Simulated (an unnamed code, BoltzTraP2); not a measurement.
**Band extrema and thermoelectric coefficients of Mg3SbP (invented, antiperovskite type)**

Wanted: the gap, valleys, effective masses and constant-relaxation-time transport of Mg3SbP (invented, antiperovskite type).

Program: the unnamed code. Level of theory: DFT PBE, scalar-relativistic, plane waves, PAW. Results are calculated unless marked as measured.

## Step 1: The structure

It takes space group Pm-3m (No. 221, cubic). The conventional cell has a = 5.135 Å, b = 5.135 Å, c = 5.135 Å, α = 90.00°, β = 90.00°, γ = 90.00°. Sb has 12 Mg at 3.63 Å nearest. P has 6 Mg at 2.57 Å nearest. Mg has 2 P at 2.57 Å and 8 Mg at 3.63 Å and 4 Sb at 3.63 Å nearest. Farther neighbours are not listed.

Structure file:

```cif
data_structure
_symmetry_space_group_name_H-M 'P 1'
_symmetry_Int_Tables_number 1
_cell_length_a 5.1352
_cell_length_b 5.1352
_cell_length_c 5.1352
_cell_angle_alpha 90.000
_cell_angle_beta 90.000
_cell_angle_gamma 90.000
_cell_volume 135.42
loop_
_atom_site_label
_atom_site_type_symbol
_atom_site_fract_x
_atom_site_fract_y
_atom_site_fract_z
_atom_site_occupancy
Sb1 Sb 0.00000 0.00000 0.00000 1
P2 P 0.50000 0.50000 0.50000 1
Mg3 Mg 0.50000 0.50000 0.00000 1
Mg4 Mg 0.50000 0.00000 0.50000 1
Mg5 Mg 0.00000 0.50000 0.50000 1
```

## Step 2: A first look on a coarse mesh

A cheap first run: it tells metal from semiconductor and sets the mesh and the occupations of what follows.

Input file input.yaml:

```yaml
crystal:
  lattice:
    - [5.1352, 0.0, 0.0]
    - [0.0, 5.1352, 0.0]
    - [0.0, 0.0, 5.1352]
  atoms:
    - { symbol: Sb, position: [0.0, 0.0, 0.0] }
    - { symbol: P, position: [0.5, 0.5, 0.5] }
    - { symbol: Mg, position: [0.5, 0.5, 0.0] }
    - { symbol: Mg, position: [0.5, 0.0, 0.5] }
    - { symbol: Mg, position: [0.0, 0.5, 0.5] }
kpoints:
  mp_grid: { grid: [4, 4, 4] }
hamiltonian:
  xc: pbe
scf:
  occupations: { method: gaussian, width: 0.1 }
output:
  forces: true
  stress: true
  eigenvalues: true
```

The run is started by

```bash
> dft run input.yaml --threads 4 --pin off --max-ram 9216MiB --backend cpu --events-out ev --progress --plain --runs-dir out
```

Numbers of over 12 decimals in the logs are rounded to 6 here.

Log:

```text
Engine: dft, x86_64-unknown-linux-gnu
Pseudopotentials: kind: paw
Pseudopotential: Sb, paw, valence charge 15, recommended cutoff 420 eV (normal), Sb.paw
Pseudopotential: P, paw, valence charge 5, recommended cutoff 420 eV (normal), P.paw
Pseudopotential: Mg, paw, valence charge 10, recommended cutoff 420 eV (normal), Mg.paw
Functional definition: PBE
  parameter kappa = 0.804
  parameter beta = 0.066725
  exchange = pbe_x(kappa = kappa, mu = beta*pi^2/3)
  correlation = pbe_c(beta = beta)
Crystal: 5 atoms, lattice volume = 135.417 Å³
Basis set: ecut = 420 eV, 2601 PW (Γ), exchange–correlation on 72×72×72 points (8 copies of the dense FFT grid, shifted against one another)
Bands: 30, of which v1, the nominal top of the filled ones, is band 25 counted from 1 (24 counted from 0)
Symmetry: 48 space group operations
Space group: Pm-3m (ITA 221), of the structure as read, at distance tolerance 5.1e-5 Å
k-points: 10 of 64
Non-local potential: Sb, projectors of the file, l = 0: 2, l = 1: 2, l = 2: 2, l = 3: 2
Non-local potential: P, projectors of the file, l = 0: 2, l = 1: 2, l = 2: 2
Non-local potential: Mg, projectors of the file, l = 0: 3, l = 1: 2, l = 2: 1
PAW form: soft (Blöchl's): semilocal exchange-correlation on the pseudo side does not see the compensation charge
PAW one-centre angular grid: Sb, 590 points (default); XC on 64 Gauss nodes
PAW one-centre angular grid: P, 110 points (default); XC on 64 Gauss nodes
PAW one-centre angular grid: Mg, 110 points (default); XC on 64 Gauss nodes
Initial density: superposition of atomic densities (neutral atoms: chi_scale 0, normalization atom), corrected by the library's trained network
Initial wavefunctions: pseudopotential atomic-orbital guess
Functional: x = pbe(κ = 0.804, μ = 0.219515), c = pbe(β = 0.066725)
SCF iter   1: F=—  HF=-13012.956520 eV  |F-HF|=—  |Δ(HF+E_count)|=         —  Δρ=3.61e-3  dr2=8.86e-2  ethr=1.77e-3  ⟨swp⟩=7.0  Hψ=1478  notcnv=0
preconditioner: auto → Resta (q_TF=auto, 2.311 Å⁻¹)  ε∞=4.7  [insulator: Δε(μ)=0.120 eV  Ē_g=6.606 eV  σ=0.100 eV  W_gap=0.60  n_scr=26 (ndim 8)  ℏωp=12.8 eV  f_vac=0.000  D(μ)=0.73/eV (n_scr^D=0)  ε∞_Penn≈4.7]
SCF iter   2: F=—  HF=-13012.937112 eV  |F-HF|=—  |Δ(HF+E_count)|=   1.94e-2  Δρ=1.18e-3  dr2=9.13e-3  ethr=1.77e-4  ⟨swp⟩=2.0  Hψ=395  notcnv=0  defer=1
preconditioner: auto → Kerker (q_TF=auto, 2.311 Å⁻¹)  [metal: Δε(μ)=0.054 eV  Ē_g=6.607 eV  σ=0.100 eV  W_gap=0.30  n_scr=26 (ndim 8)  ℏωp=12.8 eV  f_vac=0.000  D(μ)=1.03/eV (n_scr^D=0)]
SCF iter   3: F=—  HF=-13012.935105 eV  |F-HF|=—  |Δ(HF+E_count)|=   2.01e-3  Δρ=5.88e-4  dr2=8.29e-4  ethr=1.83e-5  ⟨swp⟩=2.0  Hψ=349  notcnv=0  defer=2
SCF iter   4: F=—  HF=-13012.934980 eV  |F-HF|=—  |Δ(HF+E_count)|=   1.26e-4  Δρ=1.59e-4  dr2=7.46e-5  ethr=1.66e-6  ⟨swp⟩=2.1  Hψ=377  notcnv=0  defer=2
SCF iter   5: F=—  HF=-13012.935049 eV  |F-HF|=—  |Δ(HF+E_count)|=   6.95e-5  Δρ=4.51e-5  dr2=3.53e-6  ethr=1.49e-7  ⟨swp⟩=3.0  Hψ=534  notcnv=0  defer=2
SCF iter   6: F=—  HF=-13012.935049 eV  |F-HF|=—  |Δ(HF+E_count)|=   1.81e-7  Δρ=1.71e-5  dr2=5.84e-7  ethr=7.07e-9  ⟨swp⟩=3.0  Hψ=561  notcnv=0  defer=2
SCF iter   7: F=-13012.935049 eV  HF=-13012.935049 eV  |F-HF|=2.48e-9  |Δ(HF+E_count)|=   2.37e-7  Δρ=4.78e-6  dr2=4.56e-8  ethr=2.00e-10  ⟨swp⟩=10.2  Hψ=1380  notcnv=0
SCF 1 converged in 7 iterations: F = -13012.935049 eV  dr2 = 4.56e-8
  greatest PAW one-centre occupation: 1.000 electrons in one spin orbital (limit 2), on the Mg atom at site 4 (counted from 0), in its partial waves of l = 0
SCF converged after 7 iterations
Free energy (F): -13012.935049 eV
Harris-Foulkes:  -13012.935049 eV  (|F-HF|=2.48e-9)
Internal energy: -13012.929149 eV  (E = F + TS)
E sigma→0 (E₀):  -13012.932099 eV
Entropy (-TS):   -0.005901 eV (-1.180 meV/atom)
Fermi energy:    5.514305 eV
--- Per-component energies (eV) ---
  E_band       = -1315.613343
  E_kinetic    = 498.241335
  E_local      = -6887.263986  (includes V_loc(G=0)·N_el)
  E_nonlocal   = 682.433206
  E_hartree    = 2623.814373
  E_xc         = -283.386279
  E_vxc        = -264.574555  (∫ρ·V_xc dr)
  E_paw        = -6024.751658  (= ΣΔE_a)
  E_vpaw       = -592.071966  (= ΣTr[D̂ρ^β])
  E_aug_tail   = -0.000004  (compensation charges beyond the density's cutoff)
  E_ewald      = -3622.016135
  E_smearing   = -0.005901  (= −TS)
  E_closure    = -0.000000  (closes the sum)
  Σ components = -13012.935049   (vs F -13012.935049, Δ=0.00e0)
--- Forces (eV/Å), atoms counted from 1 ---
  atom   1  Sb    -0.00000000     0.00000000    -0.00000000
  atom   2  P      0.00000000     0.00000000     0.00000000
  atom   3  Mg     0.00000000    -0.00000000     0.00000000
  atom   4  Mg     0.00000000    -0.00000000    -0.00000000
  atom   5  Mg     0.00000000     0.00000000     0.00000000
  max |Σ_I F_I| component: 2.63e-28 eV/Å
--- Stress (GPa, compression-positive) ---
       -5.710981       0.000000       0.000000
       -0.000000      -5.710981       0.000000
        0.000000       0.000000      -5.710981
  P = ⅓ Tr σ = -5.7110 GPa (-57.110 kbar)
--- Band table (eV; the first three rows and the last of 10) ---
  k-point 0: bands = [... 21 lower, 2.1076, 5.4996, 5.4996, 5.4996, 5.5205, 5.5205, 5.5579, 9.7822, ... 1 higher]
  k-point 1: bands = [... 21 lower, 2.2529, 3.6812, 5.1698, 5.1698, 5.8301, 6.8007, 7.6632, 8.7803, ... 1 higher]
  k-point 2: bands = [... 21 lower, 2.4313, 2.8149, 4.8000, 4.8000, 6.4083, 7.5617, 8.3525, 9.2747, ... 1 higher]
  k-point 9: bands = [... 21 lower, 1.3645, 3.1920, 3.1920, 3.1920, 8.8678, 8.8678, 8.8678, 10.3984, ... 1 higher]
```

It took 0.47 s on 4 threads of Intel Xeon 6975P-C (Granite Rapids), shared host; peak memory 0.45 GiB.

The column dr2 measures how far the density is from self-consistency, as an energy; F and HF (Harris–Foulkes) agree once it is small.

This step gave:

| Property | Result |
| --- | --- |
| free energy | -13012.9350 eV |
| energy at zero smearing | -13012.9321 eV |
| smearing term TS | 0.005901 eV |
| pressure | -5.711 GPa |
| energy per atom | -2602.5864 eV |
| volume per atom | 27.08 Å³ |
| VBM k | 0, 0, 0 |
| CBM k | 0, 0, 0 |
| gap on the ground-state mesh | 0.02087 eV |
| direct gap on the ground-state mesh | 0.02087 eV |

The cell starts stretched (-5.7 GPa), and the mesh shows a gap of 0.02 eV.

## Step 3: Relaxation, smearing width 0.1 eV

Band edges move by tens of meV for each per cent of volume, so cell and ions are relaxed before anything is read from the bands.

Edit input.yaml of step 2 so:

```diff
@@ -12,3 +12,3 @@
 kpoints:
-  mp_grid: { grid: [4, 4, 4] }
+  mp_grid: { grid: [8, 8, 8] }
 hamiltonian:
@@ -21 +21,6 @@
   eigenvalues: true
+relax:
+  adjacent_minimum: "off"
+  f_tol: 0.005
+  max_steps: 80
+  cell: { stress_tol: 0.05 }
```

Log:

```text
[...]
Crystal: 5 atoms, lattice volume = 135.417 Å³
Basis set: ecut = 420 eV, 2601 PW (Γ), exchange–correlation on 72×72×72 points (8 copies of the dense FFT grid, shifted against one another)
Bands: 30, of which v1, the nominal top of the filled ones, is band 25 counted from 1 (24 counted from 0)
Symmetry: 48 space group operations
[...]
k-points: 35 of 512
[...]
SCF iter   1: F=—  HF=-13013.000493 eV  |F-HF|=—  |Δ(HF+E_count)|=         —  Δρ=3.07e-3  dr2=6.51e-2  ethr=1.77e-3  ⟨swp⟩=7.0  Hψ=5094  notcnv=0
[...]
SCF iter   7: F=-13012.984230 eV  HF=-13012.984230 eV  |F-HF|=9.57e-9  |Δ(HF+E_count)|=   2.25e-7  Δρ=3.97e-6  dr2=2.77e-8  ethr=2.00e-10  ⟨swp⟩=10.7  Hψ=4911  notcnv=0
SCF 1 converged in 7 iterations: F = -13012.984230 eV  dr2 = 2.77e-8
[...]
relax step   1: F+E_penalty+E_count = -13012.98423049 eV  Δ(F+E_penalty+E_count) = +0.000e0 eV  max|allowed force component| = 3.718e-29 eV/Å  Δτ_max = 0.0000 Å  P = -5.702 GPa  Ω = 135.417 Å³  (7 SCF iters, dr2 threshold 1.00e-7 eV, accepted)
Crystal: 5 atoms, lattice volume = 119.500 Å³
Basis set: ecut = 420 eV, 2325 PW (Γ), exchange–correlation on 72×72×72 points (8 copies of the dense FFT grid, shifted against one another)
[...]
iter 1 solved again at ethr=2.13e-4 eV; its pass at ethr=3.10e-3 eV (dr2=1.06e-1 eV) is discarded
[...]
SCF iter   7: F=-13013.358566 eV  HF=-13013.358566 eV  |F-HF|=1.11e-8  |Δ(HF+E_count)|=   3.74e-7  Δρ=7.01e-6  dr2=6.85e-8  ethr=1.00e-9  ⟨swp⟩=9.3  Hψ=4551  notcnv=0
SCF 2 converged in 7 iterations: F = -13013.358566 eV  dr2 = 6.85e-8
relax step   2: F+E_penalty+E_count = -13013.35856600 eV  Δ(F+E_penalty+E_count) = -3.743e-1 eV  max|allowed force component| = 1.473e-29 eV/Å  Δτ_max = 0.0000 Å  P = -1.289 GPa  Ω = 119.500 Å³  energy of the carried Pulay correction = +1.160e-3 eV  (7 SCF iters, dr2 threshold 5.00e-7 eV, accepted)
Crystal: 5 atoms, lattice volume = 115.537 Å³
Basis set: ecut = 420 eV, 2301 PW (Γ), exchange–correlation on 72×72×72 points (8 copies of the dense FFT grid, shifted against one another)
[...]
SCF iter   6: F=-13013.370669 eV  HF=-13013.370669 eV  |F-HF|=2.69e-8  |Δ(HF+E_count)|=   9.82e-9  Δρ=7.71e-6  dr2=8.28e-8  ethr=1.00e-9  ⟨swp⟩=7.7  Hψ=4613  notcnv=0
SCF 3 converged in 6 iterations: F = -13013.370669 eV  dr2 = 8.28e-8
[...]
relax step   3: F+E_penalty+E_count = -13013.37066855 eV  Δ(F+E_penalty+E_count) = -1.210e-2 eV  max|allowed force component| = 8.712e-29 eV/Å  Δτ_max = 0.0000 Å  P = +0.384 GPa  Ω = 115.537 Å³  energy of the carried Pulay correction = +1.471e-3 eV  (6 SCF iters, dr2 threshold 5.00e-7 eV, accepted)
[...]
relax step   4: F+E_penalty+E_count = -13013.37161396 eV  Δ(F+E_penalty+E_count) = -9.454e-4 eV  max|allowed force component| = 3.881e-29 eV/Å  Δτ_max = 0.0000 Å  P = -0.004 GPa  Ω = 116.397 Å³  energy of the carried Pulay correction = +1.403e-3 eV  (5 SCF iters, dr2 threshold 3.69e-7 eV, accepted)
[...]
SCF iter   7: F=-13013.370288 eV  HF=-13013.370288 eV  |F-HF|=1.82e-12  |Δ(HF+E_count)|=  1.09e-11  Δρ=3.12e-8  dr2=6.03e-13  ethr=1.00e-12  ⟨swp⟩=7.2  Hψ=4289  notcnv=0
SCF 5 converged in 7 iterations: F = -13013.370288 eV  dr2 = 6.03e-13
relax step   5: F+E_penalty+E_count = -13013.37028754 eV  Δ(F+E_penalty+E_count) = +1.326e-3 eV  max|allowed force component| = 3.663e-29 eV/Å  Δτ_max = 0.0000 Å  P = -0.006 GPa  Ω = 116.397 Å³  stress off target by 5.70e-3 GPa  SCF on the basis re-selected at this cell (its energy is not comparable with the rows above)  (7 SCF iters)
basis re-selected at this cell: Δ(F+E_penalty+E_count) = +1.326e-3 eV, ΔP = -0.002 GPa vs the last step (what re-selecting the basis moved, of the pressure what is left beyond the Pulay correction that the steps carried, after the strain that the cell walked since its last selection, with what the two solves' SCF thresholds leave and, on support functions, any second-order correction that the steps lacked; it is no m [...]
SCF converged after 7 iterations
Free energy (F): -13013.370288 eV
[...]
Internal energy: -13013.369588 eV  (E = F + TS)
E sigma→0 (E₀):  -13013.369938 eV
Entropy (-TS):   -0.000699 eV (-0.140 meV/atom)
Fermi energy:    6.988894 eV
[...]
--- Stress (GPa, compression-positive) ---
       -0.005704       0.000000      -0.000000
        0.000000      -0.005704       0.000000
       -0.000000       0.000000      -0.005704
  P = ⅓ Tr σ = -0.0057 GPa (-0.057 kbar)
--- Band table (eV; the first three rows and the last of 35) ---
  k-point 0: bands = [... 21 lower, 3.1757, 6.9481, 6.9481, 6.9481, 7.0176, 7.0176, 7.7720, 11.1686, ... 1 higher]
  k-point 1: bands = [... 21 lower, 3.2255, 6.0675, 6.8162, 6.8162, 7.1112, 7.5295, 8.6146, 10.9307, ... 1 higher]
  k-point 2: bands = [... 21 lower, 3.3584, 5.0830, 6.4860, 6.4860, 7.3888, 8.5360, 9.7774, 10.4386, ... 1 higher]
  k-point 34: bands = [... 21 lower, 2.4371, 4.1294, 4.1294, 4.1294, 10.8219, 10.8219, 10.8219, 12.4976, ... 1 higher]
--- Relaxed structure (4 steps of the walk, 4 accepted, 1 SCFs on fresh bases) ---
  F+E_penalty+E_count = -13013.37028754 eV   max|allowed force component| = 3.663e-29 eV/Å   (the final SCF, on the basis selected at the relaxed cell)
  cell:  # Å, volume = 116.3965 Å³
    - [4.882550, 0, 0]
    - [0, 4.882550, 0.0]
    - [0, 0.0, 4.882550]
  atoms:
    - { symbol: Sb, position: [0, 0, 0] }
    - { symbol: P, position: [0.500000, 0.500000, 0.500000] }
    - { symbol: Mg, position: [0.500000, 0.500000, 0] }
    - { symbol: Mg, position: [0.500000, 0, 0.500000] }
    - { symbol: Mg, position: [0, 0.500000, 0.500000] }
```

Elapsed: 5.7 s, on 4 threads; peak memory 0.55 GiB.

The steps of the relaxation:

```csv
step,energy less that of the first step (eV),largest force component (eV/Å),pressure (GPa),volume (Å³)
1,0.0000,0.0000,-5.70,135.42
2,-0.3743,0.0000,-1.29,119.50
3,-0.3864,0.0000,0.38,115.54
4,-0.3874,0.0000,0.00,116.40
5*,-0.3861,0.0000,-0.01,116.40
```

Relaxation steps marked * repeat the geometry before them on a plane-wave basis chosen anew for their cell, so energy and pressure can jump there.

Forces are held to the 48 operations that the run works with; a distortion that breaks them can't arise in this run.

```csv
"conventional cell, symmetrised",before,after,change
a (Å),5.135,4.883,-4.9 %
b (Å),5.135,4.883,-4.9 %
c (Å),5.135,4.883,-4.9 %
volume (Å³/atom),27.08,23.28,-14.0 %
```

Final coordinates:

```xyz
5
Lattice="4.8825 0.0000 0.0000 0.0000 4.8825 0.0000 0.0000 0.0000 4.8825" Properties=species:S:1:pos:R:3 pbc="T T T"
Sb    0.0000    0.0000    0.0000
P     2.4413    2.4413    2.4413
Mg    2.4413    2.4413    0.0000
Mg    2.4413    0.0000    2.4413
Mg    0.0000    2.4413    2.4413
```

Numbers from this step:

* free energy: -13013.3703 eV
* energy at zero smearing: -13013.3699 eV
* smearing term TS: 6.99e-4 eV
* pressure: -0.005704 GPa
* energy per atom: -2602.6740 eV
* volume per atom: 23.28 Å³
* gap on the ground-state mesh: 0.06949 eV
* direct gap on the ground-state mesh: 0.06949 eV

The relaxation ends with a pressure of -0.01 GPa.

## Step 4: Relaxation, smearing width 0.01 eV

This relaxation starts from the cell in which the run before ended, with a plane-wave basis chosen for that cell.

input.yaml, the sections that differ from step 3:

```yaml
crystal:
  lattice:
    - [4.8825498852, 0.0, 0.0]
    - [0.0, 4.8825498852, 0.0]
    - [0.0, 0.0, 4.8825498852]
  atoms:
    - { symbol: Sb, position: [0.0, 0.0, 0.0] }
    - { symbol: P, position: [0.5, 0.5, 0.5] }
    - { symbol: Mg, position: [0.5, 0.5, 0.0] }
    - { symbol: Mg, position: [0.5, 0.0, 0.5] }
    - { symbol: Mg, position: [0.0, 0.5, 0.5] }
scf:
  occupations: { method: gaussian, width: 0.01 }
# kpoints, hamiltonian, output, relax: as in step 3
```

Log:

```text
[...]
Crystal: 5 atoms, lattice volume = 116.397 Å³
Basis set: ecut = 420 eV, 2301 PW (Γ), exchange–correlation on 72×72×72 points (8 copies of the dense FFT grid, shifted against one another)
Bands: 30, of which v1, the nominal top of the filled ones, is band 25 counted from 1 (24 counted from 0)
Symmetry: 48 space group operations
[...]
k-points: 35 of 512
[...]
--- Relaxed structure (1 steps of the walk, 1 accepted, 1 SCFs on fresh bases) ---
[...]
cell:  # Å, volume = 116.3965 Å³
    - [4.8825498852, 0.0, 0.0]
    - [0.0, 4.8825498852, 0.0]
    - [0.0, 0.0, 4.8825498852]
  atoms:
    - { symbol: Sb, position: [0.0, 0.0, 0.0] }
    - { symbol: P, position: [0.5, 0.5, 0.5] }
    - { symbol: Mg, position: [0.5, 0.5, 0.0] }
    - { symbol: Mg, position: [0.5, 0.0, 0.5] }
    - { symbol: Mg, position: [0.0, 0.5, 0.5] }
[key lines of the parts left out:]
SCF converged after 5 iterations
Free energy (F): -13013.369977 eV
Fermi energy:    6.983747 eV
P = ⅓ Tr σ = -0.0059 GPa (-0.059 kbar)
```

It took 2.2 s on 4 threads; peak memory 0.52 GiB.

Little changed from the start: no atom moved by 0.005 Å and no cell edge by 0.1 %.

This step gave:

```yaml
free_energy: -13013.3700 eV
pressure: -0.005880 GPa
gap_on_the_ground_state_mesh: 0.06797 eV
direct_gap_on_the_ground_state_mesh: 0.06797 eV
```

For the gap on the ground-state mesh, step 3 gave 0.0695 eV; this run, with smearing width 0.01 eV, gives 0.0680 eV.

[end of part 1 of 3]

[Launcher and loader lines and one remark on files are left out of these logs.]

[Logs are printed without paths, hosts, clocks, repeated set-up lines and the standing remarks that a program may print on its own settings, such as how far it seeks lower states.]

[Hosts, paths, dates, database ids (printed as entryN), source tags and the programs' standing remarks are cut or masked in the printed files.]
